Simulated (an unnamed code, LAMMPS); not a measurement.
# Glassy 33Al2O3-67P2O5 (mol %) (57 atoms) in motion, part 2 of 2

Aim: follow glassy 33Al2O3-67P2O5 (mol %) (57 atoms) for a short time with forces from DFT, then look at structure and electrons in the last frame.

unnamed code; Kohn-Sham DFT, PBE, PAW (set soft_2), plane waves.

The cell: 6 Al, 12 P and 39 O. The quench rate of 60 K/ps far exceeds what a furnace or splat quench reaches. The starting topology of bonds comes from the classical model. Sampling is at Γ alone, for a cell whose shortest periodic width is 9 Å.

So far, density (g/cm³): step 4 (structure statistics late in the run) 2.42.

## (5) Single point at the last frame (continued)

Valence density in the bc plane at fractional x = 0.335, with atoms of Al and P and O within 0.2 Å of it. It is the smooth field of the valence electrons, not physical close to the nuclei.

Ten steps, logarithmic in the rise over the least value, from '0' (0.0 e/Å³) to '9' (6.8 e/Å³), each cell a mean:
```
22247875311257775333432222
11235653210134554456764311
11222321000123444568985311
22211100000135665457875311
45421000000258875445553223
68752000001379985322221124
89963100000368974210000125
89863110000135653100000025
67754333100112221000000013
45545676421111110001110012
44456898633322100011221123
65446899644443210123333346
86434787643444211245544578
86322344442343211346654578
64210123455443101245654457
32100024677542100134443233
10000025898631000012222111
00000025899631000001111000
00000024677421000000000000
00000012444211100000000000
00001122222223321000000000
00013333212346653100000000
11135665322368985210000011
21247886322369985311111112
```
Columns run along b (9.3 Å), rows up along c (9.3 Å). Atoms in or near the plane, at fractional coordinates: Al at (0.98, 0.89), P at (0.41, 0.43), O at (0.36, 0.28), O at (0.54, 0.76), O at (0.05, 0.70), O at (0.54, 0.03), O at (0.24, 0.52).

Electrostatic potential energy in the bc plane at fractional x = 0.335, with atoms of Al and P and O within 0.2 Å of it. With pseudopotentials it is smooth inside the atoms' cores, unlike the true potential.

Ten even steps from '0' (-42 eV) to '9' (10 eV), each cell a mean:
```
57885238999985346789998765
65788789999998631476468657
75789999999998510252136567
55799999999998532474247656
67899999999973136788788866
53489999999960017999999988
20169999999972148999999998
20168999999998789999999998
63367899999999999999999999
74126657999999999999999998
73125102687889999999989998
66456100553368999998777887
36788534510027899986435752
27999988500016899985103641
69999998620037899986214775
99999999622578999987657899
99999998201699999999888999
99999997201799999999999999
99999999635899999999999999
99999998778899999999999999
99999987666899999999999999
99999987556787689999999999
99998667666862038999999999
88995127888861027999999988
```
Columns run along b (9.3 Å; values clipped at the 3rd and 97th percentile), rows up along c (9.3 Å). Atoms in or near the plane, at fractional coordinates: Al at (0.98, 0.89), P at (0.41, 0.43), O at (0.36, 0.28), O at (0.54, 0.76), O at (0.05, 0.70), O at (0.54, 0.03), O at (0.24, 0.52).

Mean Löwdin charges: Al +1.38, O -0.75, P +2.18 e (they miss 1.6 % of the electrons, so they add up to more than the cell's charge).

A closer look about Al2, one of the 6 Al atoms: 8 atoms, nearest first, numbered in the order of the input, with positions taken from that point.

| atom | x | y | z | distance (Å) | bonds | Löwdin charge (e) | Fx | Fy | Fz (eV/Å) |
| --- | --- | --- | --- | --- | --- | --- | --- | --- | --- |
| Al2 | 0.00 | 0.00 | 0.00 | 0.00 | 4 | 1.42 | -1.29 | 0.20 | 1.99 |
| O33 | 0.04 | -0.19 | -1.69 | 1.70 | 2 | -0.79 | 0.64 | -0.85 | 0.14 |
| O27 | 1.47 | 0.69 | 0.67 | 1.75 | 2 | -0.76 | 1.61 | -0.78 | 0.96 |
| O31 | -1.27 | 1.27 | 0.26 | 1.81 | 2 | -0.77 | -0.67 | -0.85 | 0.54 |
| O24 | -0.72 | -1.50 | 0.87 | 1.88 | 2 | -0.75 | 0.17 | 1.15 | -1.82 |
| O38 | -2.16 | -1.49 | -1.37 | 2.96 | 2 | -0.72 | -1.18 | -0.99 | -0.39 |
| P10 | -1.96 | -2.23 | 0.23 | 2.98 | 4 | 2.09 | -1.70 | -0.76 | 0.68 |
| P8 | -0.28 | 0.60 | -2.93 | 3.01 | 4 | 2.23 | -1.45 | -0.11 | -0.42 |

The column of bonds counts only the pairs O-P within 2.11 Å, O-Al within 2.27 Å; other neighbours, such as metal atoms beside each other in a compound, aren't counted, and periodic images can show an atom twice.

## (6) A changed input

The input is spoilt on purpose; the run shows how that looks.

Input file input.yaml:

```yaml
crystal:
  lattice:
    - [9.2584, 0.0, 0.0]
    - [0.0, 9.2584, 0.0]
    - [0.0, 0.0, 9.2584]
  atoms:
    [... the 57 atom lines of step 5 ...]
kpoints:
  mp_grid: { grid: [1, 1, 1] }
hamiltonian:
  xc: pbe
scf:
  occupations: { method: fixed }
  max_iter: 60
output:
  forces: true
basis:
  ecutwfc: "40 Ry/bohr"
```

Started as:

```sh
$ dft run input.yaml --threads 4 --pin off --max-ram 8192MiB --backend cpu --events-out ev --progress --plain --runs-dir out
```

Run time: 0.03 s. Hardware: 4 threads of Arm Neoverse V1, shared host; peak memory 0.022 GiB.

The run ended with an error.

The program's message: “Error: YAML parse error: error: line 74 column 12: unknown unit factor `Ry/bohr`”

The fault in the input: a cutoff in the wrong unit (basis.ecutwfc = "40 Ry/bohr"). The fix is to take out basis.ecutwfc.

## (7) Other settings

Changed here: scf.eigensolver.kind = "davidson", scf.mixing.algorithm = "broyden", scf.mixing.beta = 0.05 and total_charge = -1.

input.yaml, the sections that differ from step 6:

```yaml
scf:
  occupations: { method: fixed }
  mixing: { algorithm: broyden, beta: 0.05 }
  eigensolver: { kind: davidson }
output:
  forces: true
  stress: true
  populations: true
  dos:
    method: { smearing: { sigma: 0.1 } }
    de: 0.1
    projected: { site_lists: { Al: [Al], O: [O], P: [P] } }
  eigenvalues: true
total_charge: -1
# crystal, kpoints, hamiltonian: as in step 6
# basis: removed
```

The job ended after 0.05 s (4 threads; peak memory 0.073 GiB).

The run ended with an error.

The program's message: “Error: inconsistent input (scf.occupations.method, magnetization): a σ = 0 step fill (method: fixed, or a smearing width below the step floor) cannot realise an odd electron count (313) without a lock …”

Runs without a result: scf.eigensolver.kind = "davidson", scf.mixing.algorithm = "broyden", scf.mixing.beta = 0.05 and total_charge = -1 (refused).

## (8) Results

| Quantity | Value |
| --- | --- |
| mean temperature, second half | 1056 K |
| temperature swing, second half | 79.79 K |
| mean pressure, second half | 0.8056 GPa |
| slope of the conserved energy against time, by least squares | -0.0831 meV/atom/ps |
| free energy per atom | -604.4282 eV/atom |
| pressure | -1.967 GPa |
| r.m.s. force component | 1.243 eV/Å |
| gap (highest filled to lowest empty level) | 2.714 eV |
| wall time of the 2 DFT runs | 9.1 min |

In words: Over the second half of 200 fs the temperature averages 1056 K with swings of 80 K r.m.s. The conserved energy stays within 0.18 meV/atom, peak to peak. The mean temperature of 1056 K lies well off the 900 K of the input: without a thermostat, the energy that the start releases heats the cell. The count of bonds goes from 72 in the first frame to 75 in the last, by one set of cutoffs: 1 pairs passed out of them and 4 came within. The run spans 0.20 ps, too short for its means to be equilibrium values. By these cutoffs 50 % of Al atoms have 4 and as many 5, 92 % of O atoms have 2 and all P atoms have 4 bonded neighbours. 92 % of the oxygens bridge two formers (P and Al) and 8 % are non-bridging.

Filled and empty levels are parted by 2.71 eV (at Γ alone); a semilocal functional tends to put such gaps too low. In a disordered cell it changes from sample to sample, and tail or defect levels can set it.

**Limits.** The starting topology of bonds comes from the classical model; in DFT 1 of its 72 bonded pairs passed out of the cutoffs and 4 came within them. The stress is far from hydrostatic: its diagonal is -3.5, -2.0, -0.4 GPa, compression counted positive. The pressure of -2.0 GPa is that of one thermal frame at a volume set beforehand, without the kinetic term.

[Logs are printed without paths, hosts, clocks, repeated set-up lines and the standing remarks that a program may print on its own settings, such as how far it seeks lower states.]

[Hosts, paths, dates, database ids (printed as entryN), source tags and the programs' standing remarks are cut or masked in the printed files.]
